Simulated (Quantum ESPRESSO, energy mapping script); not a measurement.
# FeI2 monolayer: exchange couplings from total energies, part 2 of 2

How strongly do the moments of FeI2 monolayer couple under PBE+U (4.95 eV), QE, GBRV? The plan is to run several orders and fit a Heisenberg model.

PBE with U = 4.95 eV on Fe d, ortho-atomic projectors; plane waves, U on orthogonalised atomic orbitals unless named otherwise, collinear spin, no spin–orbit coupling.

So far. Step 4 (Compensated +− start in cell A (6 atoms)): The run ends antiferromagnetic, 901.01 meV a magnetic atom below the parallel order of its cell, a difference that unlike orbital or electronic states can set, not exchange alone. Step 5 (Parallel start in cell B (9 atoms)): The run ends ferromagnetic. For each magnetic atom its energy differs from the parallel run of the first cell by 0.36 meV, an error that one common reference would have brought in.

**6. Uncompensated ++− start in cell B (9 atoms)**

Level of this step: PBE with U = 4.95 eV on Fe d, ortho-atomic projectors, GBRV potentials (Quantum ESPRESSO).

This order reverses 4 of the 6 neighbours at 4.04 Å and 0 of the 6 neighbours at 7.00 Å, counted for an average magnetic atom.

pw.in

```
&control
  calculation = 'scf'
  prefix = 'pw'
  outdir = './tmp/'
  pseudo_dir = './pseudo/'
  verbosity = 'low'
/
&system
  ibrav = 0
  nat = 9
  ntyp = 3
  ecutwfc = 45
  ecutrho = 360
  nbnd = 64
  occupations = 'smearing'
  smearing = 'fd'
  degauss = 0.00367493
  nspin = 2
  starting_magnetization(1) = 0.2500
  starting_magnetization(2) = -0.2500
/
&electrons
  conv_thr = 2.2e-08
  electron_maxstep = 120
  mixing_beta = 0.3
  mixing_mode = 'plain'
/
ATOMIC_SPECIES
  Fe1 55.8450 Fe.upf
  Fe2 55.8450 Fe.upf
  I 126.9045 I.upf
CELL_PARAMETERS angstrom
  0.00000000 6.99748563 0.00000000
  -6.06000032 10.49622845 0.00000000
  0.00000000 0.00000000 18.37500000
ATOMIC_POSITIONS crystal
  Fe1 0.00000000 0.00000000 0.50000000
  Fe1 0.00000000 0.33333333 0.50000000
  Fe2 0.00000000 0.66666667 0.50000000
  I 0.66666667 0.66666667 0.59183700
  I 0.66666667 0.00000000 0.59183700
  I 0.66666667 0.33333333 0.59183700
  I 0.33333333 0.00000000 0.40816300
  I 0.33333333 0.33333333 0.40816300
  I 0.33333333 0.66666667 0.40816300
K_POINTS automatic
  9 9 1 0 0 0
HUBBARD {ortho-atomic}
U Fe1-3d 4.95
U Fe2-3d 4.95
```

Started as:

```bash
$ OMP_NUM_THREADS=1 mpirun -n 4 pw.x -nk 4 -in pw.in > pw.out
```

The program printed:

```text
[banner, memory and clock lines left out]
Program PWSCF v.7.5 starts
[...]
unit-cell volume          =    5258.2183 (a.u.)^3
     number of atoms/cell      =            9
[...]
number of electrons       =        90.00
     number of Kohn-Sham states=           64
     kinetic-energy cutoff     =      45.0000  Ry
     charge density cutoff     =     360.0000  Ry
     scf convergence threshold =      2.2E-08
[...]
estimated scf accuracy    <          2.4E-09 Ry
[...]
one-electron contribution =   -2863.82866561 Ry
     hartree contribution      =    1436.45774837 Ry
     xc contribution           =    -378.17194285 Ry
     ewald contribution        =     660.61594020 Ry
     Hubbard energy            =       0.37298549 Ry
     total magnetization       =     4.02 Bohr mag/cell
     absolute magnetization    =    11.52 Bohr mag/cell
     convergence has been achieved in  31 iterations
[...]
[key lines of the parts left out:]
!    total energy              =   -1144.56246741 Ry
```

Wall time 24 min (4 MPI ranks of Arm Neoverse V1, shared host); peak memory 5.3 GiB.

The run ends ferrimagnetic, 64.46 meV a magnetic atom above the parallel order of its cell, a difference that unlike orbital or electronic states can set, not exchange alone (energies taken at zero occupation width, not the printed F).

**7. Parallel start in cell C (9 atoms)**

The parallel order again, as the reference for this cell.

This run holds the same structure in another cell (a 6.997 → 4.040 Å, γ 30.0 → 120.0°).

pw.in

```
&control
  calculation = 'scf'
  prefix = 'pw'
  outdir = './tmp/'
  pseudo_dir = './pseudo/'
  verbosity = 'low'
/
&system
  ibrav = 0
  nat = 9
  ntyp = 2
  ecutwfc = 45
  ecutrho = 360
  nbnd = 68
  occupations = 'smearing'
  smearing = 'fd'
  degauss = 0.00367493
  nspin = 2
  starting_magnetization(1) = 0.2500
/
&electrons
  conv_thr = 2.2e-08
  electron_maxstep = 120
  mixing_beta = 0.3
  mixing_mode = 'plain'
/
ATOMIC_SPECIES
  Fe 55.8450 Fe.upf
  I 126.9045 I.upf
CELL_PARAMETERS angstrom
  4.04000021 0.00000000 0.00000000
  -6.06000032 10.49622845 0.00000000
  0.00000000 0.00000000 18.37500000
ATOMIC_POSITIONS crystal
  Fe 0.00000000 0.00000000 0.50000000
  Fe 0.00000000 0.33333333 0.50000000
  Fe 0.00000000 0.66666667 0.50000000
  I 0.66666667 0.11111111 0.59183700
  I 0.66666667 0.44444444 0.59183700
  I 0.66666667 0.77777778 0.59183700
  I 0.33333333 0.22222222 0.40816300
  I 0.33333333 0.55555556 0.40816300
  I 0.33333333 0.88888889 0.40816300
K_POINTS automatic
  9 3 1 0 0 0
HUBBARD {ortho-atomic}
U Fe-3d 4.95
```

The program printed:

```text
[banner, memory and clock lines left out]
Program PWSCF v.7.5 starts
[...]
unit-cell volume          =    5258.2183 (a.u.)^3
     number of atoms/cell      =            9
[...]
number of electrons       =        90.00
     number of Kohn-Sham states=           68
     kinetic-energy cutoff     =      45.0000  Ry
     charge density cutoff     =     360.0000  Ry
     scf convergence threshold =      2.2E-08
[...]
estimated scf accuracy    <       0.00000002 Ry
[...]
one-electron contribution =   -2863.78553923 Ry
     hartree contribution      =    1436.39654768 Ry
     xc contribution           =    -378.16713241 Ry
     ewald contribution        =     660.61594055 Ry
     Hubbard energy            =       0.36966542 Ry
     total magnetization       =    12.00 Bohr mag/cell
     absolute magnetization    =    12.11 Bohr mag/cell
     convergence has been achieved in  45 iterations
[...]
[key lines of the parts left out:]
!    total energy              =   -1144.57487281 Ry
```

Elapsed: 20 min, on 4 MPI ranks; peak memory 4.3 GiB.

The run ends ferromagnetic. For each magnetic atom its energy differs from the parallel run of the first cell by -0.92 meV, an error that one common reference would have brought in.

**8. Uncompensated ++− start in cell C (9 atoms)**

This order reverses 2.67 of the 6 neighbours at 4.04 Å and 4 of the 6 neighbours at 7.00 Å, counted for an average magnetic atom.

pw.in: that of step 7 with these lines changed.

```diff
@@ -10,6 +10,6 @@
   nat = 9
-  ntyp = 2
+  ntyp = 3
   ecutwfc = 45
   ecutrho = 360
-  nbnd = 68
+  nbnd = 64
   occupations = 'smearing'
@@ -19,2 +19,3 @@
   starting_magnetization(1) = 0.2500
+  starting_magnetization(2) = -0.2500
 /
@@ -27,3 +28,4 @@
 ATOMIC_SPECIES
-  Fe 55.8450 Fe.upf
+  Fe1 55.8450 Fe.upf
+  Fe2 55.8450 Fe.upf
   I 126.9045 I.upf
@@ -34,5 +36,5 @@
 ATOMIC_POSITIONS crystal
-  Fe 0.00000000 0.00000000 0.50000000
-  Fe 0.00000000 0.33333333 0.50000000
-  Fe 0.00000000 0.66666667 0.50000000
+  Fe1 0.00000000 0.00000000 0.50000000
+  Fe1 0.00000000 0.33333333 0.50000000
+  Fe2 0.00000000 0.66666667 0.50000000
   I 0.66666667 0.11111111 0.59183700
@@ -46,2 +48,3 @@
 HUBBARD {ortho-atomic}
-U Fe-3d 4.95
+U Fe1-3d 4.95
+U Fe2-3d 4.95
```

The program printed:

```text
[banner, memory and clock lines left out]
Program PWSCF v.7.5 starts
[...]
unit-cell volume          =    5258.2183 (a.u.)^3
     number of atoms/cell      =            9
[...]
number of electrons       =        90.00
     number of Kohn-Sham states=           64
     kinetic-energy cutoff     =      45.0000  Ry
     charge density cutoff     =     360.0000  Ry
     scf convergence threshold =      2.2E-08
[...]
estimated scf accuracy    <       0.00000001 Ry
[...]
one-electron contribution =   -2862.44557941 Ry
     hartree contribution      =    1435.14321316 Ry
     xc contribution           =    -378.24495627 Ry
     ewald contribution        =     660.61594055 Ry
     Hubbard energy            =       0.15996777 Ry
     total magnetization       =     4.00 Bohr mag/cell
     absolute magnetization    =    11.79 Bohr mag/cell
     convergence has been achieved in  77 iterations
[...]
[key lines of the parts left out:]
!    total energy              =   -1144.77141420 Ry
```

Elapsed: 38 min, on 4 MPI ranks; peak memory 4.3 GiB; 2.5 h of CPU time.

The run ends ferrimagnetic, 901.24 meV a magnetic atom below the parallel order of its cell, a difference that unlike orbital or electronic states can set, not exchange alone.

**9. Mapping onto a Heisenberg model**

Each energy difference is a sum of couplings weighted by the pairs that the order reverses. A few near shells are fitted to the differences by least squares. Energies are those extrapolated to zero occupation width, not the free energies F.

The orders that converged (zero: parallel moments in the same cell):

```tsv
order	atoms	energy (meV a magnetic atom)	moments (μB)	moments kept as typed	opposed neighbours at 4.04, 7.00 Å
parallel in cell A	6	0.00	3.62	yes	0, 0
compensated +− in cell A	6	-901.01	3.70	yes	4, 4
parallel in cell B	9	0.00	3.62	yes	0, 0
uncompensated ++− in cell B	9	64.46	3.60 to 3.62	yes	4, 0
parallel in cell C	9	0.00	3.62	yes	0, 0
uncompensated ++− in cell C	9	-901.24	3.70 to 3.70	yes	2.67, 4
```

The Heisenberg fit (each pair counts twice, positive J is ferromagnetic):

```tsv
pair	distance (Å)	neighbours	J (meV)
Fe–Fe	4.04	6	7.64
Fe–Fe	7.00	6	-119
```

**10. Outcome**

```
couplings : not to be trusted
```

In words: The warning signs here (some orders are gapless and others have a gap; open shells started apart) can come from unlike orbital states, and these open shells were not started from one set of occupation matrices, so the fitted couplings are not taken as the crystal's.

[Logs and program files are shortened in this print: banners, set-up blocks, solver, clock and traceback lines can be left out without a mark of their own.]

[Logs are printed without paths, hosts, clocks, repeated set-up lines and the standing remarks that a program may print on its own settings, such as how far it seeks lower states.]

[Hosts, paths, dates, database ids (printed as entryN), source tags and the programs' standing remarks are cut or masked in the printed files.]

[Where a cell is said to come from a database of computed structures, the database is the Materials Project.]
